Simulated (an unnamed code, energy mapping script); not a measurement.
## Spin model of CaGd2 from collinear orders

Aim: the exchange couplings of CaGd2 from the energies of a few collinear orders, and the ordering temperature that they give.

Program: the unnamed code. Level of theory: PBE with U = 6.9 eV on Gd f, ortho-atomic projectors; plane waves, U on orthogonalised atomic orbitals unless named otherwise, collinear spin, no spin–orbit coupling. Results are calculated unless marked as measured.

### Step 1. Starting point

It takes space group I4/mmm (No. 139, tetragonal). The conventional cell has a = 3.517 Å, b = 3.517 Å, c = 15.389 Å, α = 90.00°, β = 90.00°, γ = 90.00°. Gd has 8 Gd at 3.37 to 3.52 Å and 4 Ca at 3.68 Å nearest. Nearest to Ca lie 4 Ca at 3.52 Å and 8 Gd at 3.68 Å. invented: Er2Mg (I4/mmm) with Gd for Er, Ca for Mg. Farther neighbours are not listed.

This cell was built for the study (invented: Er2Mg (I4/mmm) with Gd for Er, Ca for Mg), not taken from an experiment; the compound need not form in this structure.

The cell was relaxed beforehand in the unnamed code under LDA with U = 5.1 eV on Gd f, ortho-atomic projectors, from parallel moments.

A Hubbard U penalises fractional filling of the shell. It raises the cost of virtual hops to the neighbours, so couplings that rest on such hops usually weaken.

### Step 2. Which atoms carry moments

One run in the crystal's own cell, under LDA with U = 6.3 eV on Gd f, ortho-atomic projectors, shows which elements keep a moment. Transition or f elements with 0.3 μB or more enter the spin model; moments induced on other atoms do not.

The input, input.yaml:

```yaml
crystal:
  lattice:
    - [-1.75855645, 1.75855645, 7.694592839]
    - [1.75855645, -1.75855645, 7.694592839]
    - [1.75855645, 1.75855645, -7.694592839]
  atoms:
    - { symbol: Gd, position: [0.676043667, 0.676043667, 0.0], spin: 7.0 }
    - { symbol: Gd, position: [0.323956333, 0.323956333, 0.0], spin: 7.0 }
    - { symbol: Ca, position: [0.0, 0.0, 0.0] }
magnetization:
  spin_polarized: true
kpoints:
  mp_grid: { grid: [15, 15, 15] }
hamiltonian:
  xc: lda
  hubbard:
    sites: [{ species: Gd, l: f, u_eff: 6.3 }]
    projectors: ortho-atomic
scf:
  occupations: { method: fermi_dirac, width: 0.1 }
output:
  eigenvalues: true
```

On the command line:

```bash
$ dft run input.yaml --threads 4 --pin off --max-ram 8192MiB --backend cpu --events-out ev --progress --plain --runs-dir out
```

Numbers of over 12 decimals in the logs are rounded to 6 here.

What it wrote:

```text
basis.fft_grid_basis auto: the FFT boxes are laid along the combinations [[1, 0, 1], [0, 1, 1], [0, 0, 1]] of the cell's own vectors, 3.517, 3.517 and 8.087 Å long. The dense box has 24×24×60 points. Along the cell's own vectors, as sized, it would have 60×60×60, 6.25 times as many. Of the 16 symmetry operations that the crystal satisfies within crystal.symmetry.tolerance (time reversal apart; of a slab, those that k [...]
Engine: dft, aarch64-unknown-linux-gnu
Pseudopotentials: kind: paw
Pseudopotential: Gd, paw, valence charge 18, recommended cutoff 420 eV (normal), Gd.paw
Pseudopotential: Ca, paw, valence charge 10, recommended cutoff 420 eV (normal), Ca.paw
Functional definition: SPW92
  exchange = slater_x
  correlation = pw_c
Crystal: 3 atoms, lattice volume = 95.183 Å³
Basis set: ecut = 420 eV, 1857 PW (Γ), FFT grids on a1+a3, a2+a3, a3
Bands: 36, of which v1, the nominal top of the filled ones, is band 23 counted from 1 (22 counted from 0)
Symmetry: 16 space group operations
Space group: I4/mmm (ITA 139), of the structure as read, at distance tolerance 4.6e-5 Å
Magnetic group: BNS 139.531 (UNI 1191), of the structure as read, at distance tolerance 4.6e-5 Å
k-points: 288 of 3375
Non-local potential: Gd, projectors of the file, l = 0: 3, l = 1: 2, l = 2: 2, l = 3: 3
Non-local potential: Ca, projectors of the file, l = 0: 3, l = 1: 2, l = 2: 2
PAW form: soft (Blöchl's): semilocal exchange-correlation on the pseudo side does not see the compensation charge
PAW frozen core: Gd, regenerated for the run's functional, and the local potential with it (the file was generated under x = pbe(κ = 0.804, μ = 0.219515), c = pbe(β = 0.066725))
PAW frozen core: Ca, regenerated for the run's functional, and the local potential with it (the file was generated under x = pbe(κ = 0.804, μ = 0.219515), c = pbe(β = 0.066725))
PAW one-centre angular grid: Gd, 590 points (default); XC on 64 Gauss nodes
PAW one-centre angular grid: Ca, 110 points (default); XC on 64 Gauss nodes
Initial density: superposition of atomic densities (chi_scale 0.1, normalization cell)
Starting moments: Σ|m| = 14 μB on 2 of 3 sites
Initial wavefunctions: pseudopotential atomic-orbital guess
Functional: x = slater, c = lda
SCF iter   1: F=—  HF=-20024.087382 eV  |F-HF|=—  |Δ(HF+E_count)|=         —  Δρ=4.34e-2 (↑1.32e-2 ↓4.34e-2)  dr2=4.80e0  dr2_m=5.12e-1  M=14.495 μB ∫|m|=14.500 μB  β_m=0.30  ethr=3.10e-3  ⟨swp⟩=8.6  Hψ=99942  notcnv=0
Mixer restart at iter 1: flushing history
preconditioner: auto → Kerker (q_TF=auto, 2.417 Å⁻¹)  [metal: Δε(μ)=0.001 eV  Ē_g=14.698 eV  σ=0.100 eV  W_gap=0.00  n_scr=20 (ndim 8)  ℏωp=24.1 eV  f_vac=0.000  D(μ)=3.18/eV (n_scr^D=22)]
[...]
SCF iter   6: F=—  HF=-20025.887066 eV  |F-HF|=—  |Δ(HF+E_count)|=   1.04e-3  Δρ=2.67e-4 (↑2.67e-4 ↓1.49e-4)  dr2=1.20e-4  dr2_m=1.22e-5  M=14.964 μB ∫|m|=14.984 μB  β_m=0.90  ethr=4.93e-6  ⟨swp⟩=2.2  Hψ=37782  notcnv=0  defer=390
SCF iter   7: F=—  HF=-20025.887074 eV  |F-HF|=—  |Δ(HF+E_count)|=   8.48e-6  Δρ=4.87e-5 (↑3.88e-5 ↓4.87e-5)  dr2=8.95e-6  dr2_m=2.56e-7  M=14.966 μB ∫|m|=14.987 μB  β_m=0.95  ethr=2.61e-7  ⟨swp⟩=2.4  Hψ=35112  notcnv=0  defer=390
SCF iter   8: F=—  HF=-20025.887074 eV  |F-HF|=—  |Δ(HF+E_count)|=   4.46e-7  Δρ=1.91e-5 (↑1.64e-5 ↓1.91e-5)  dr2=1.61e-6  dr2_m=2.85e-8  M=14.967 μB ∫|m|=14.988 μB  β_m=0.98  ethr=1.95e-8  ⟨swp⟩=2.5  Hψ=33688  notcnv=0  defer=390
SCF iter   9: F=—  HF=-20025.887074 eV  |F-HF|=—  |Δ(HF+E_count)|=   2.91e-8  Δρ=4.42e-6 (↑3.78e-6 ↓4.42e-6)  dr2=1.03e-7  dr2_m=4.52e-9  M=14.967 μB ∫|m|=14.988 μB  β_m=0.99  ethr=3.49e-9  ⟨swp⟩=2.3  Hψ=25883  notcnv=0  defer=390
SCF iter  10: F=-20025.887074 eV  HF=-20025.887074 eV  |F-HF|=5.54e-9  |Δ(HF+E_count)|=   7.16e-9  Δρ=1.83e-6 (↑1.17e-6 ↓1.83e-6)  dr2=7.17e-9  dr2_m=1.00e-9  M=14.967 μB ∫|m|=14.988 μB  ethr=2.17e-10  ⟨swp⟩=4.9  Hψ=74477  notcnv=0
SCF 1 converged in 10 iterations: F = -20025.887074 eV  dr2 = 7.17e-9
[...]
SCF converged after 10 iterations
Magnetization: 14.9667 μB (30.4834 up, 15.5166 down)
Absolute magnetization: 14.9891 μB (∫|ρ↑−ρ↓|, with the PAW one-centre terms)
Spin contamination: 0.0472 ħ² per cell (⟨S²⟩ above its minimum at these occupations)
Per-site moments (μB) at R_I (Å): [(7.275805, 1.390705), (7.275805, 1.390705), (-0.00182474, 1.45080907125)]
Free energy (F): -20025.887074 eV
Harris-Foulkes:  -20025.887074 eV  (|F-HF|=5.54e-9)
Internal energy: -20025.769959 eV  (E = F + TS)
E sigma→0 (E₀):  -20025.828516 eV
Entropy (-TS):   -0.117115 eV (-39.038 meV/atom)
Fermi energy:    10.717861 eV
--- Per-component energies (eV) ---
  E_band       = -283.347541
  E_kinetic    = 1090.524264
  E_local      = -5532.743948  (includes V_loc(G=0)·N_el)
  E_nonlocal   = 651.713690
  E_hartree    = 2253.823337
  E_xc         = -599.252736
  E_vxc        = -676.725238  (∫ρ·V_xc dr)
  E_hubbard    = 0.091118  (on-site DFT+U / exact-exchange correction)
  E_vhub       = -43.922524  (the Hubbard potential's part of the band-sum identity)
  E_paw        = -13304.454908  (= ΣΔE_a)
  E_vpaw       = -279.845339  (= ΣTr[D̂ρ^β])
  E_aug_tail   = -0.000005  (compensation charges beyond the density's cutoff)
  E_ewald      = -4588.312005
  E_core_change = 2.841232  (= ΣΔE_core)
  E_smearing   = -0.117115  (= −TS)
  E_closure    = 0.000000  (closes the sum)
  Σ components = -20025.887074   (vs F -20025.887074, Δ=0.00e0)
--- Band table (eV; the first three rows and the last of 576) ---
  k-point 0 ↑: bands = [... 19 lower, 2.4116, 2.4237, 2.4415, 2.4415, 2.4754, 2.4754, 2.4795, 5.8425, ... 9 higher]
  k-point 1 ↑: bands = [... 19 lower, 2.4097, 2.4263, 2.4407, 2.4414, 2.4712, 2.4722, 2.4781, 6.0059, ... 9 higher]
  k-point 2 ↑: bands = [... 19 lower, 2.4100, 2.4326, 2.4403, 2.4413, 2.4600, 2.4643, 2.4733, 6.4742, ... 9 higher]
  k-point 287 ↓: bands = [... 19 lower, 13.1072, 13.3795, 13.4791, 13.4903, 13.6064, 13.6699, 13.7016, 13.7115, ... 9 higher]
Occupation matrices written to <dir>
```

Elapsed: 60 s, on 4 threads of Arm Neoverse N1, shared host; peak memory 1.7 GiB.

The column dr2 measures how far the density is from self-consistency, as an energy; F and HF (Harris–Foulkes) agree once it is small.

Spin moment in the sphere by atom:

```
atom  spin moment in the sphere (μB)
 Gd1                            7.28
 Gd2                            7.28
 Ca3                            0.00
```

The run ends ferromagnetic; Gd carries the moments.

### Step 3. Seed run in the crystal's own cell

A corrected shell can settle in several orbital fillings. One parallel run, with an occupation width a fifth wider than the orders use, therefore is to supply the occupation matrices. All orders start from them.

input.yaml, the sections that differ from step 2:

```yaml
kpoints:
  mp_grid: { grid: [14, 14, 14] }
hamiltonian:
  xc: pbe
  hubbard:
    sites: [{ species: Gd, l: f, u_eff: 6.9 }]
    projectors: ortho-atomic
scf:
  occupations: { method: fermi_dirac, width: 0.084 }
# crystal, magnetization, output: as in step 2
```

What it wrote:

```text
[...]
Crystal: 3 atoms, lattice volume = 95.183 Å³
Basis set: ecut = 420 eV, 1857 PW (Γ), FFT grids on a1+a3, a2+a3, a3
Bands: 36, of which v1, the nominal top of the filled ones, is band 23 counted from 1 (22 counted from 0)
Symmetry: 16 space group operations
[...]
k-points: 244 of 2744
[...]
Starting moments: Σ|m| = 14 μB on 2 of 3 sites
[...]
SCF iter   1: F=—  HF=-20478.602410 eV  |F-HF|=—  |Δ(HF+E_count)|=         —  Δρ=4.77e-2 (↑1.28e-2 ↓4.77e-2)  dr2=4.33e0  dr2_m=6.03e-1  M=14.587 μB ∫|m|=14.597 μB  β_m=0.30  ethr=3.10e-3  ⟨swp⟩=8.9  Hψ=87157  notcnv=0
[...]
SCF iter  11: F=-20480.776770 eV  HF=-20480.776770 eV  |F-HF|=3.81e-9  |Δ(HF+E_count)|=   9.74e-9  Δρ=1.71e-6 (↑1.71e-6 ↓1.21e-6)  dr2=4.22e-9  dr2_m=1.55e-9  M=15.002 μB ∫|m|=15.066 μB  ethr=2.17e-10  ⟨swp⟩=5.6  Hψ=63227  notcnv=0
SCF 1 converged in 11 iterations: F = -20480.776770 eV  dr2 = 4.22e-9
[...]
SCF converged after 11 iterations
Magnetization: 15.0024 μB (30.5012 up, 15.4988 down)
Absolute magnetization: 15.0663 μB (∫|ρ↑−ρ↓|, with the PAW one-centre terms)
[...]
Per-site moments (μB) at R_I (Å): [(7.297421, 1.390705), (7.297421, 1.390705), (-0.025016, 1.45080907125)]
Free energy (F): -20480.776770 eV
[...]
Internal energy: -20480.695493 eV  (E = F + TS)
E sigma→0 (E₀):  -20480.736132 eV
Entropy (-TS):   -0.081277 eV (-27.092 meV/atom)
Fermi energy:    11.017348 eV
[...]
--- Band table (eV; the first three rows and the last of 488) ---
  k-point 0 ↑: bands = [... 19 lower, 2.3618, 2.3722, 2.3928, 2.3928, 2.4253, 2.4253, 2.4297, 6.1014, ... 9 higher]
  k-point 1 ↑: bands = [... 19 lower, 2.3597, 2.3752, 2.3920, 2.3927, 2.4205, 2.4218, 2.4282, 6.2880, ... 9 higher]
  k-point 2 ↑: bands = [... 19 lower, 2.3631, 2.3824, 2.3917, 2.3926, 2.4080, 2.4131, 2.4227, 6.8188, ... 9 higher]
  k-point 243 ↓: bands = [... 19 lower, 13.6599, 13.8435, 13.8435, 14.1575, 14.1575, 14.2919, 14.4510, 14.4971, ... 9 higher]
Occupation matrices written to <dir>
```

Wall time 64 s (4 threads); peak memory 1.5 GiB; 3.5 min of CPU time.

This step gave:

| Item | Value |
| --- | --- |
| final state | ferromagnetic |
| electrons in the corrected shells | 6.999, 6.999 e |
| largest moment | 7.297 μB |

### Step 4. Order 1: parallel, cell A of 3 atoms

Each cell gets its own parallel run on the same mesh, so that most of the mesh error cancels in the differences.

This run holds the same structure in another cell (a 8.087 → 3.517 Å, b 8.087 → 3.517 Å, α 154.9 → 102.6°, β 154.9 → 102.6°, γ 35.8 → 90.0°).

The input, input.yaml:

```yaml
crystal:
  lattice:
    - [0.0, -3.5171129, 0.0]
    - [3.5171129, 0.0, 0.0]
    - [-1.75855645, 1.75855645, 7.694592839]
  atoms:
    - { symbol: Gd, position: [0.676043667, 0.676043667, 0.352087334], spin: 7.0 }
    - { symbol: Gd, position: [0.323956333, 0.323956333, 0.647912666], spin: 7.0 }
    - { symbol: Ca, position: [0.0, 0.0, 0.0] }
magnetization:
  spin_polarized: true
kpoints:
  mp_grid: { grid: [10, 10, 10] }
hamiltonian:
  xc: pbe
  hubbard:
    sites:
      - { species: Gd, l: f, u_eff: 6.9 }
      - { site: 0, l: f, u_eff: 6.9, starting_ns: [{ spin: up, occupation_matrix: gd1_major }, { spin: down, occupation_matrix: gd1_minor }] }
      - { site: 1, l: f, u_eff: 6.9, starting_ns: [{ spin: up, occupation_matrix: gd2_major }, { spin: down, occupation_matrix: gd2_minor }] }
    projectors: ortho-atomic
    occupation_matrices:
      gd1_major:
        matrix:
          - [0.999, 0.0, 0.0, 0.0, 0.0, 0.0, 0.0]
          - [0.0, 0.999, 0.0, 0.0, 0.0, 0.0, 0.0]
          - [0.0, 0.0, 0.999, 0.0, 0.0, 0.0, 0.0]
          - [0.0, 0.0, 0.0, 0.999, 0.0, 0.0, 0.0]
          - [0.0, 0.0, 0.0, 0.0, 0.999, 0.0, 0.0]
          - [0.0, 0.0, 0.0, 0.0, 0.0, 0.999, 0.0]
          - [0.0, 0.0, 0.0, 0.0, 0.0, 0.0, 0.999]
      gd1_minor:
        matrix:
          - [0.001, 0.0, 0.0, 0.0, 0.0, 0.0, 0.0]
          - [0.0, 0.001, 0.0, 0.0, 0.0, 0.0, 0.0]
          - [0.0, 0.0, 0.001, 0.0, 0.0, 0.0, 0.0]
          - [0.0, 0.0, 0.0, 0.001, 0.0, 0.0, 0.0]
          - [0.0, 0.0, 0.0, 0.0, 0.001, 0.0, 0.0]
          - [0.0, 0.0, 0.0, 0.0, 0.0, 0.001, 0.0]
          - [0.0, 0.0, 0.0, 0.0, 0.0, 0.0, 0.001]
      gd2_major:
        matrix:
          - [0.999, 0.0, 0.0, 0.0, 0.0, 0.0, 0.0]
          - [0.0, 0.999, 0.0, 0.0, 0.0, 0.0, 0.0]
          - [0.0, 0.0, 0.999, 0.0, 0.0, 0.0, 0.0]
          - [0.0, 0.0, 0.0, 0.999, 0.0, 0.0, 0.0]
          - [0.0, 0.0, 0.0, 0.0, 0.999, 0.0, 0.0]
          - [0.0, 0.0, 0.0, 0.0, 0.0, 0.999, 0.0]
          - [0.0, 0.0, 0.0, 0.0, 0.0, 0.0, 0.999]
      gd2_minor:
        matrix:
          - [0.001, 0.0, 0.0, 0.0, 0.0, 0.0, 0.0]
          - [0.0, 0.001, 0.0, 0.0, 0.0, 0.0, 0.0]
          - [0.0, 0.0, 0.001, 0.0, 0.0, 0.0, 0.0]
          - [0.0, 0.0, 0.0, 0.001, 0.0, 0.0, 0.0]
          - [0.0, 0.0, 0.0, 0.0, 0.001, 0.0, 0.0]
          - [0.0, 0.0, 0.0, 0.0, 0.0, 0.001, 0.0]
          - [0.0, 0.0, 0.0, 0.0, 0.0, 0.0, 0.001]
scf:
  occupations: { method: fermi_dirac, width: 0.07 }
output:
  eigenvalues: true
  write_density: true
  write_potential: true
  elf: true
  volumetric_format: npy
```

What it wrote:

```text
[...]
Crystal: 3 atoms, lattice volume = 95.183 Å³
Basis set: ecut = 420 eV, 1857 PW (Γ)
Bands: 36, of which v1, the nominal top of the filled ones, is band 23 counted from 1 (22 counted from 0)
Symmetry: 16 space group operations
[...]
k-points: 102 of 1000
[...]
Starting moments: Σ|m| = 14 μB on 2 of 3 sites
[...]
SCF iter   1: F=—  HF=-20481.566278 eV  |F-HF|=—  |Δ(HF+E_count)|=         —  Δρ=5.47e-2 (↑1.50e-2 ↓5.47e-2)  dr2=4.15e0  dr2_m=8.04e-1  M=14.530 μB ∫|m|=14.546 μB  β_m=1.00  ethr=3.10e-3  ⟨swp⟩=9.1  Hψ=37257  notcnv=0
[...]
SCF iter   6: F=—  HF=-20480.753366 eV  |F-HF|=—  |Δ(HF+E_count)|=   1.26e-2  Δρ=8.40e-4 (↑8.40e-4 ↓6.48e-4)  dr2=1.41e-2  dr2_m=2.18e-5  M=14.988 μB ∫|m|=15.045 μB  β_m=0.30  ethr=3.10e-5  ⟨swp⟩=3.1  Hψ=15553  notcnv=0  defer=315
[...]
spin-set hold released at iteration 6 (site moments contracting): the magnetisation degrees of freedom join the quasi-Newton model from the next iteration; the mixer history was flushed
SCF iter   7: F=—  HF=-20480.758205 eV  |F-HF|=—  |Δ(HF+E_count)|=   4.84e-3  Δρ=5.96e-4 (↑5.96e-4 ↓4.01e-4)  dr2=6.50e-3  dr2_m=1.88e-5  M=14.988 μB ∫|m|=15.047 μB  β_m=0.65  ethr=3.06e-5  ⟨swp⟩=1.6  Hψ=8940  notcnv=0  defer=305
[...]
SCF iter  13: F=-20480.763966 eV  HF=-20480.763966 eV  |F-HF|=2.95e-9  |Δ(HF+E_count)|=   1.65e-7  Δρ=1.13e-6 (↑1.13e-6 ↓1.04e-6)  dr2=1.53e-9  dr2_m=7.41e-10  M=14.988 μB ∫|m|=15.061 μB  ethr=1.85e-10  ⟨swp⟩=1.0  Hψ=20421  notcnv=0
SCF 1 converged in 13 iterations: F = -20480.763966 eV  dr2 = 1.53e-9
[...]
SCF converged after 13 iterations
an eigenvalue changed by more than its tolerance at an iteration that met the thresholds in force, so the SCF went on 1 time: the last check found none over its tolerance
Magnetization: 14.9879 μB (30.4939 up, 15.5061 down)
Absolute magnetization: 15.0607 μB (∫|ρ↑−ρ↓|, with the PAW one-centre terms)
[...]
Per-site moments (μB) at R_I (Å): [(7.295705, 1.390705), (7.295705, 1.390705), (-0.028658, 1.45080907125)]
Free energy (F): -20480.763966 eV
[...]
Internal energy: -20480.708340 eV  (E = F + TS)
E sigma→0 (E₀):  -20480.736153 eV
Entropy (-TS):   -0.055626 eV (-18.542 meV/atom)
Fermi energy:    11.020364 eV
[...]
--- Specified on-site occupations, and those of the state reported ---
  electrons in the specified blocks: 14.0000 specified, 13.9983 found
  site 1 (l=f) ↓: largest change of an orbital's occupation 0.0004; electrons 0.0070 specified, 0.0059 found; spectral distance 0.0007
[...]
site 0 (l=f) ↑: largest change of an orbital's occupation 0.0001; electrons 6.9930 specified, 6.9932 found; spectral distance 0.0001
[...]
--- Band table (eV; the first three rows and the last of 204) ---
  k-point 0 ↑: bands = [... 19 lower, 2.3616, 2.3723, 2.3929, 2.3929, 2.4251, 2.4251, 2.4299, 6.1038, ... 9 higher]
  k-point 1 ↑: bands = [... 19 lower, 2.3616, 2.3724, 2.3929, 2.3929, 2.4251, 2.4251, 2.4299, 6.1382, ... 9 higher]
  k-point 2 ↑: bands = [... 19 lower, 2.3617, 2.3727, 2.3928, 2.3928, 2.4250, 2.4250, 2.4298, 6.2392, ... 9 higher]
  k-point 101 ↓: bands = [... 19 lower, 13.4894, 13.6874, 13.8668, 14.4113, 14.4935, 14.4935, 14.5013, 14.5019, ... 9 higher]
Occupation matrices written to <dir>
```

Elapsed: 30 s, on 4 threads; peak memory 0.84 GiB.

Spin moment in the sphere by atom:

```
atom  spin moment in the sphere (μB)
 Gd1                            7.30
 Gd2                            7.30
 Ca3                           -0.03
```

The run ends ferromagnetic.

Spin density in the ac plane of the conventional cell at fractional y = 0.000, with atoms of Gd and Ca within 0.2 Å of it.

Ten even steps from '_' (0 e/Å³) to '@' (12 e/Å³), each cell a mean:
```
____________________________
____________________________
____________________________
____________________________
____________________________
____________________________
..________________________..
@@**::__________________--%%
--::____________________..::
____________________________
____________________________
____________________________
____________________________
____________________________
____________________________
**==..__________________::==
%%++..__________________--**
____________________________
____________________________
____________________________
____________________________
____________________________
____________________________
____________________________
```
Columns run along a (3.5 Å), rows up along c (15.4 Å), edges of the conventional cell, whose origin can differ from the input's. Atoms in or near the plane, at fractional coordinates: Gd at (0.00, 0.68), Gd at (0.00, 0.32), Ca at (0.00, 0.00).

ELF in the ac plane of the conventional cell at fractional y = 0.000, with atoms of Gd and Ca within 0.2 Å of it. It is the smooth field of the valence electrons, not physical close to the nuclei.

Values, 24 rows by 14 columns, each cell a mean:
```
0.83 0.83 0.76 0.51 0.19 0.09 0.16 0.22 0.13 0.09 0.29 0.62 0.80 0.83
0.34 0.30 0.20 0.13 0.15 0.27 0.38 0.43 0.35 0.21 0.13 0.14 0.24 0.32
0.38 0.38 0.39 0.39 0.38 0.37 0.36 0.36 0.36 0.38 0.39 0.39 0.39 0.38
0.70 0.66 0.57 0.45 0.32 0.24 0.19 0.18 0.20 0.26 0.37 0.49 0.61 0.68
0.55 0.53 0.49 0.42 0.36 0.31 0.28 0.27 0.29 0.32 0.38 0.45 0.51 0.54
0.22 0.21 0.22 0.26 0.36 0.50 0.58 0.60 0.56 0.44 0.32 0.24 0.22 0.22
0.72 0.69 0.57 0.39 0.24 0.29 0.44 0.52 0.39 0.25 0.29 0.46 0.63 0.70
0.45 0.67 0.81 0.70 0.41 0.18 0.18 0.21 0.16 0.24 0.52 0.77 0.78 0.59
0.73 0.76 0.72 0.54 0.28 0.15 0.17 0.20 0.15 0.17 0.37 0.61 0.75 0.76
0.32 0.29 0.23 0.18 0.19 0.27 0.36 0.40 0.34 0.23 0.18 0.19 0.25 0.30
0.37 0.37 0.39 0.41 0.41 0.41 0.40 0.40 0.41 0.41 0.42 0.40 0.38 0.37
0.70 0.69 0.64 0.55 0.42 0.29 0.22 0.20 0.24 0.34 0.47 0.59 0.66 0.69
0.66 0.65 0.61 0.54 0.43 0.32 0.25 0.23 0.27 0.36 0.47 0.56 0.63 0.65
0.26 0.27 0.29 0.32 0.37 0.41 0.43 0.44 0.42 0.39 0.35 0.31 0.28 0.26
0.48 0.44 0.34 0.22 0.17 0.22 0.30 0.35 0.28 0.19 0.18 0.26 0.38 0.45
0.64 0.75 0.78 0.63 0.34 0.15 0.15 0.17 0.14 0.20 0.45 0.71 0.78 0.70
0.56 0.71 0.80 0.66 0.38 0.19 0.22 0.26 0.20 0.23 0.49 0.74 0.79 0.66
0.58 0.54 0.42 0.29 0.24 0.36 0.52 0.59 0.47 0.29 0.24 0.33 0.47 0.56
0.25 0.25 0.27 0.32 0.39 0.47 0.52 0.53 0.51 0.45 0.37 0.30 0.26 0.25
0.63 0.60 0.53 0.43 0.33 0.26 0.23 0.22 0.23 0.29 0.37 0.47 0.56 0.61
0.67 0.64 0.57 0.46 0.35 0.26 0.22 0.21 0.23 0.29 0.38 0.49 0.60 0.66
0.25 0.25 0.27 0.31 0.35 0.39 0.40 0.41 0.40 0.37 0.33 0.29 0.26 0.25
0.54 0.48 0.33 0.17 0.11 0.20 0.33 0.38 0.29 0.15 0.12 0.23 0.40 0.50
0.81 0.84 0.82 0.61 0.23 0.08 0.13 0.18 0.11 0.10 0.37 0.72 0.84 0.83
```
Columns run along a (3.5 Å), rows up along c (15.4 Å), edges of the conventional cell, whose origin can differ from the input's. Atoms in or near the plane, at fractional coordinates: Gd at (0.00, 0.68), Gd at (0.00, 0.32), Ca at (0.00, 0.00).

[end of part 1 of 3]

[Logs and program files are shortened in this print: banners, set-up blocks, solver, clock and traceback lines can be left out without a mark of their own.]

[Logs are printed without paths, hosts, clocks, repeated set-up lines and the standing remarks that a program may print on its own settings, such as how far it seeks lower states.]

[Hosts, paths, dates, database ids (printed as entryN), source tags and the programs' standing remarks are cut or masked in the printed files.]

[Where a cell is said to come from a database of computed structures, the database is the Materials Project.]
